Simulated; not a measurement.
# Scatterers in a linear C chain, part 2 of 5

Wanted: T(E), conductance and thermopower of the chain with each of a few defects.

DFT PBEsol, plane waves, PAW; relaxation of a chain's period (the session's first sound run).

So far, channels at the energy nearest the Fermi level, one spin: step 3 (the perfect wire) 2.

## 4. Relaxation of the scattering region, 17 atoms, defect Cl placed at the side, top site

This step: DFT PBEsol, plane waves, PAW; relaxation of a junction in a chain, ends held.

System of this step: linear C chain, Cl placed at the side, top site. The cell holds 17 atoms: 16 C and 1 Cl. Its edges and angles: a = 7.500 Å, b = 7.500 Å, c = 20.498 Å, α = 90.0°, β = 90.0°, γ = 90.0°. Regions: held atoms, 7 atoms (7 C); free atoms, 10 atoms (9 C and 1 Cl). Vacuum lies along a and b. The structure's axis is c.

10 atoms at the defect are free to relax, while 7 stay where the perfect chain has them, so that the ends still repeat as a lead.

Input file input.yaml:

```yaml
crystal:
  lattice:
    - [7.5, 0.0, 0.0]
    - [0.0, 7.5, 0.0]
    - [0.0, 0.0, 20.4980740246]
  atoms:
    - { symbol: C, position: [0.5, 0.5, 0.0] }
    - { symbol: C, position: [0.5, 0.5, 0.0625] }
    - { symbol: C, position: [0.5, 0.5, 0.125] }
    - { symbol: C, position: [0.5, 0.5, 0.1875] }
    - { symbol: C, position: [0.5, 0.5, 0.25] }
    - { symbol: C, position: [0.5, 0.5, 0.3125] }
    - { symbol: C, position: [0.5, 0.5, 0.375] }
    - { symbol: C, position: [0.5, 0.5, 0.4375] }
    - { symbol: C, position: [0.5, 0.5, 0.5] }
    - { symbol: C, position: [0.5, 0.5, 0.5625] }
    - { symbol: C, position: [0.5, 0.5, 0.625] }
    - { symbol: C, position: [0.5, 0.5, 0.6875] }
    - { symbol: C, position: [0.5, 0.5, 0.75] }
    - { symbol: C, position: [0.5, 0.5, 0.8125] }
    - { symbol: C, position: [0.5, 0.5, 0.875] }
    - { symbol: C, position: [0.5, 0.5, 0.9375] }
    - { symbol: Cl, position: [0.5, 0.730213333, 0.5] }
kpoints:
  mp_grid: { grid: [1, 1, 3] }
scf:
  occupations: { method: fermi_dirac, width: 0.05 }
hamiltonian:
  xc: pbesol
relax:
  constraints: [{ sites: [0, 1, 2, 3, 13, 14, 15] }]
  f_tol: 0.03
  max_steps: 40
```

Launch:

```sh
$ dft run input.yaml --threads 4 --pin off --max-ram 8192MiB --backend cpu --events-out ev --progress --plain --runs-dir out
```

Numbers of over 12 decimals in the logs are rounded to 6 here.

Log:

```text
[...]
Crystal: 17 atoms, lattice volume = 1153.017 Å³
Basis set: ecut = 420 eV, 22581 PW (Γ), exchange–correlation on 108×108×288 points (8 copies of the dense FFT grid, shifted against one another)
Bands: 53, of which v1, the nominal top of the filled ones, is band 36 counted from 1 (35 counted from 0)
Symmetry: 4 space group operations
[...]
k-points: 2 of 3
[...]
SCF iter   1: F=—  HF=-4987.760777 eV  |F-HF|=—  |Δ(HF+E_count)|=         —  Δρ=5.05e-3  dr2=9.17e-1  ethr=1.77e-3  ⟨swp⟩=13.5  Hψ=704  notcnv=0  defer=7
[...]
SCF iter   8: F=-4987.684339 eV  HF=-4987.684345 eV  |F-HF|=6.58e-6  |Δ(HF+E_count)|=   1.94e-5  Δρ=3.00e-5  dr2=1.64e-5  ethr=3.17e-8  ⟨swp⟩=5.0  Hψ=344  notcnv=0
SCF 1 converged in 8 iterations: F = -4987.684339 eV  dr2 = 1.64e-5
[...]
relax step   1: F+E_penalty+E_count = -4987.68433882 eV  Δ(F+E_penalty+E_count) = +0.000e0 eV  max|allowed force component| = 5.968e0 eV/Å  Δτ_max = 0.0000 Å  (8 SCF iters, dr2 threshold 2.25e-5 eV, accepted)
[...]
SCF iter   8: F=-4988.598723 eV  HF=-4988.598723 eV  |F-HF|=3.18e-7  |Δ(HF+E_count)|=   8.82e-6  Δρ=1.15e-5  dr2=1.73e-6  ethr=2.12e-8  ⟨swp⟩=4.0  Hψ=263  notcnv=0
SCF 2 converged in 8 iterations: F = -4988.598723 eV  dr2 = 1.73e-6
[...]
relax step   2: F+E_penalty+E_count = -4988.59872262 eV  Δ(F+E_penalty+E_count) = -9.144e-1 eV  max|allowed force component| = 3.537e0 eV/Å  Δτ_max = 0.1938 Å  (8 SCF iters, dr2 threshold 1.00e-4 eV, accepted)
[...]
SCF iter   8: F=-4989.349729 eV  HF=-4989.349766 eV  |F-HF|=3.72e-5  |Δ(HF+E_count)|=   2.70e-6  Δρ=3.60e-5  dr2=4.73e-5  ethr=1.41e-7  ⟨swp⟩=3.0  Hψ=351  notcnv=0
SCF 3 converged in 8 iterations: F = -4989.349729 eV  dr2 = 4.73e-5
[...]
relax step   3: F+E_penalty+E_count = -4989.34972914 eV  Δ(F+E_penalty+E_count) = -7.510e-1 eV  max|allowed force component| = 2.257e0 eV/Å  Δτ_max = 0.1945 Å  (8 SCF iters, dr2 threshold 1.00e-4 eV, accepted)
[...]
relax step   4: F+E_penalty+E_count = -4989.76677672 eV  Δ(F+E_penalty+E_count) = -4.170e-1 eV  max|allowed force component| = 1.815e0 eV/Å  Δτ_max = 0.1949 Å  (7 SCF iters, dr2 threshold 1.00e-4 eV, accepted)
[...]
relax step   5: F+E_penalty+E_count = -4989.93653579 eV  Δ(F+E_penalty+E_count) = -1.698e-1 eV  max|allowed force component| = 1.101e0 eV/Å  Δτ_max = 0.1920 Å  (7 SCF iters, dr2 threshold 1.00e-4 eV, accepted)
[...]
relax step   6: F+E_penalty+E_count = -4990.02071357 eV  Δ(F+E_penalty+E_count) = -8.418e-2 eV  max|allowed force component| = 6.122e-1 eV/Å  Δτ_max = 0.2000 Å  (7 SCF iters, dr2 threshold 1.00e-4 eV, accepted)
[...]
relax step   7: F+E_penalty+E_count = -4990.04062733 eV  Δ(F+E_penalty+E_count) = -1.991e-2 eV  max|allowed force component| = 3.226e-1 eV/Å  Δτ_max = 0.1041 Å  (6 SCF iters, dr2 threshold 1.00e-4 eV, accepted)
[...]
relax step   8: F+E_penalty+E_count = -4990.04289951 eV  Δ(F+E_penalty+E_count) = -2.272e-3 eV  max|allowed force component| = 4.406e-2 eV/Å  Δτ_max = 0.0289 Å  (6 SCF iters, dr2 threshold 2.89e-5 eV, accepted)
SCF iter   1: F=—  HF=-4990.043882 eV  |F-HF|=—  |Δ(HF+E_count)|=         —  Δρ=4.49e-4  dr2=1.37e-3  ethr=2.22e-5  ⟨swp⟩=2.0  Hψ=227  notcnv=0  defer=17
[...]
SCF iter   7: F=-4990.043020 eV  HF=-4990.043020 eV  |F-HF|=1.10e-8  |Δ(HF+E_count)|=   1.10e-7  Δρ=1.92e-6  dr2=6.36e-8  ethr=1.41e-10  ⟨swp⟩=4.0  Hψ=323  notcnv=0
SCF 9 converged in 7 iterations: F = -4990.043020 eV  dr2 = 6.36e-8
relax step   9: F+E_penalty+E_count = -4990.04301963 eV  Δ(F+E_penalty+E_count) = -1.201e-4 eV  max|allowed force component| = 1.400e-2 eV/Å  Δτ_max = 0.0067 Å  (7 SCF iters, accepted)
SCF converged after 7 iterations
Free energy (F): -4990.043020 eV
[...]
Internal energy: -4989.949983 eV  (E = F + TS)
E sigma→0 (E₀):  -4989.996501 eV
Entropy (-TS):   -0.093037 eV (-5.473 meV/atom)
Fermi energy:    -3.699165 eV
[...]
--- Forces (eV/Å), atoms counted from 1 ---
  atom   1  C      0.00000000     0.00142997     0.00000000
  atom   2  C      0.00000000    -0.00512152    -0.34657110
  atom   3  C      0.00000000    -0.01733568     0.78149149
  atom   4  C      0.00000000     0.01162343     0.36897491
  atom   5  C      0.00000000     0.01399520     0.00674369
  atom   6  C      0.00000000    -0.00323871    -0.01223805
  atom   7  C      0.00000000    -0.00305230    -0.01078441
  atom   8  C      0.00000000    -0.00159839    -0.00495002
  atom   9  C      0.00000000     0.00491547     0.00000000
  atom  10  C      0.00000000    -0.00159839     0.00495002
  atom  11  C      0.00000000    -0.00305230     0.01078441
  atom  12  C      0.00000000    -0.00323871     0.01223805
  atom  13  C      0.00000000     0.01399520    -0.00674369
  atom  14  C      0.00000000     0.01162343    -0.36897491
  atom  15  C      0.00000000    -0.01733568    -0.78149149
  atom  16  C      0.00000000    -0.00512152     0.34657110
  atom  17  Cl     0.00000000     0.00287825     0.00000000
  max |Σ_I F_I| component: 2.32e-4 eV/Å
--- Relaxed structure (9 steps of the walk, 9 accepted, 0 SCFs on fresh bases) ---
  F+E_penalty+E_count = -4990.04301963 eV   max|allowed force component| = 1.400e-2 eV/Å
  atoms:
    - { symbol: C, position: [0.5, 0.5, 0.0] }
    - { symbol: C, position: [0.5, 0.5, 0.062500] }
    - { symbol: C, position: [0.5, 0.5, 0.125000] }
    - { symbol: C, position: [0.5, 0.5, 0.187500] }
    - { symbol: C, position: [0.5, 0.503041, 0.251142] }
    - { symbol: C, position: [0.5, 0.509467, 0.313447] }
    - { symbol: C, position: [0.5, 0.526900, 0.377296] }
    - { symbol: C, position: [0.5, 0.549508, 0.438498] }
    - { symbol: C, position: [0.5, 0.621063, 0.500000] }
    - { symbol: C, position: [0.5, 0.549508, 0.561502] }
    - { symbol: C, position: [0.5, 0.526900, 0.622704] }
    - { symbol: C, position: [0.5, 0.509467, 0.686553] }
    - { symbol: C, position: [0.5, 0.503041, 0.748858] }
    - { symbol: C, position: [0.5, 0.5, 0.812500] }
    - { symbol: C, position: [0.5, 0.5, 0.875] }
    - { symbol: C, position: [0.5, 0.5, 0.937500] }
    - { symbol: Cl, position: [0.5, 0.858896, 0.500000] }
```

Run time: 24 s. Hardware: 4 threads of Intel Xeon Platinum 8259CL at 2.50GHz (Skylake/Cascade Lake), shared host; peak memory 1.1 GiB; 89 s of CPU time.

This run has no spin polarisation although its electron count is odd.

Step by step:

```csv
step,energy less that of the first step (eV),largest force component (eV/Å)
1,0.0000,5.9682
2,-0.9144,3.5371
3,-1.6654,2.2573
4,-2.0824,1.8145
5,-2.2522,1.1011
6,-2.3364,0.6122
7,-2.3563,0.3226
8,-2.3586,0.0441
9,-2.3587,0.0140
```

Forces are held to the 4 operations that the run works with; a distortion that breaks them can't arise in this run.

The atoms that moved most (Å):

```csv
atom,dx,dy,dz,length
Cl17,0.000,0.965,0.000,0.965
C9,0.000,0.908,0.000,0.908
C10,0.000,0.371,-0.020,0.372
C8,0.000,0.371,0.020,0.372
C11,0.000,0.202,-0.047,0.207
C7,0.000,0.202,0.047,0.207
C12,0.000,0.071,-0.019,0.074
C6,0.000,0.071,0.019,0.074
```

The relaxed structure:

```cif
data_structure
_symmetry_space_group_name_H-M 'P 1'
_symmetry_Int_Tables_number 1
_cell_length_a 7.5000
_cell_length_b 7.5000
_cell_length_c 20.4981
_cell_angle_alpha 90.000
_cell_angle_beta 90.000
_cell_angle_gamma 90.000
_cell_volume 1153.02
loop_
_atom_site_label
_atom_site_type_symbol
_atom_site_fract_x
_atom_site_fract_y
_atom_site_fract_z
_atom_site_occupancy
C1 C 0.50000 0.50000 0.00000 1
C2 C 0.50000 0.50000 0.06250 1
C3 C 0.50000 0.50000 0.12500 1
C4 C 0.50000 0.50000 0.18750 1
C5 C 0.50000 0.50304 0.25114 1
C6 C 0.50000 0.50947 0.31345 1
C7 C 0.50000 0.52690 0.37730 1
C8 C 0.50000 0.54951 0.43850 1
C9 C 0.50000 0.62106 0.50000 1
C10 C 0.50000 0.54951 0.56150 1
C11 C 0.50000 0.52690 0.62270 1
C12 C 0.50000 0.50947 0.68655 1
C13 C 0.50000 0.50304 0.74886 1
C14 C 0.50000 0.50000 0.81250 1
C15 C 0.50000 0.50000 0.87500 1
C16 C 0.50000 0.50000 0.93750 1
Cl17 Cl 0.50000 0.85890 0.50000 1
```

Numbers from this step:

| Quantity | Value |
| --- | --- |
| energy at zero smearing | -4989.9965 eV |

The largest force component on a free atom ends at 0.014 eV/Å, under the limit of 0.03. Cl ends nearest to C at 1.78 Å. 1 atom of the wire itself, hydrogen apart, moved by over 0.45 Å, up to 0.91 Å.

[end of part 2 of 5]

[Logs are printed without paths, hosts, clocks, repeated set-up lines and the standing remarks that a program may print on its own settings, such as how far it seeks lower states.]

[Hosts, paths, dates, database ids (printed as entryN), source tags and the programs' standing remarks are cut or masked in the printed files.]
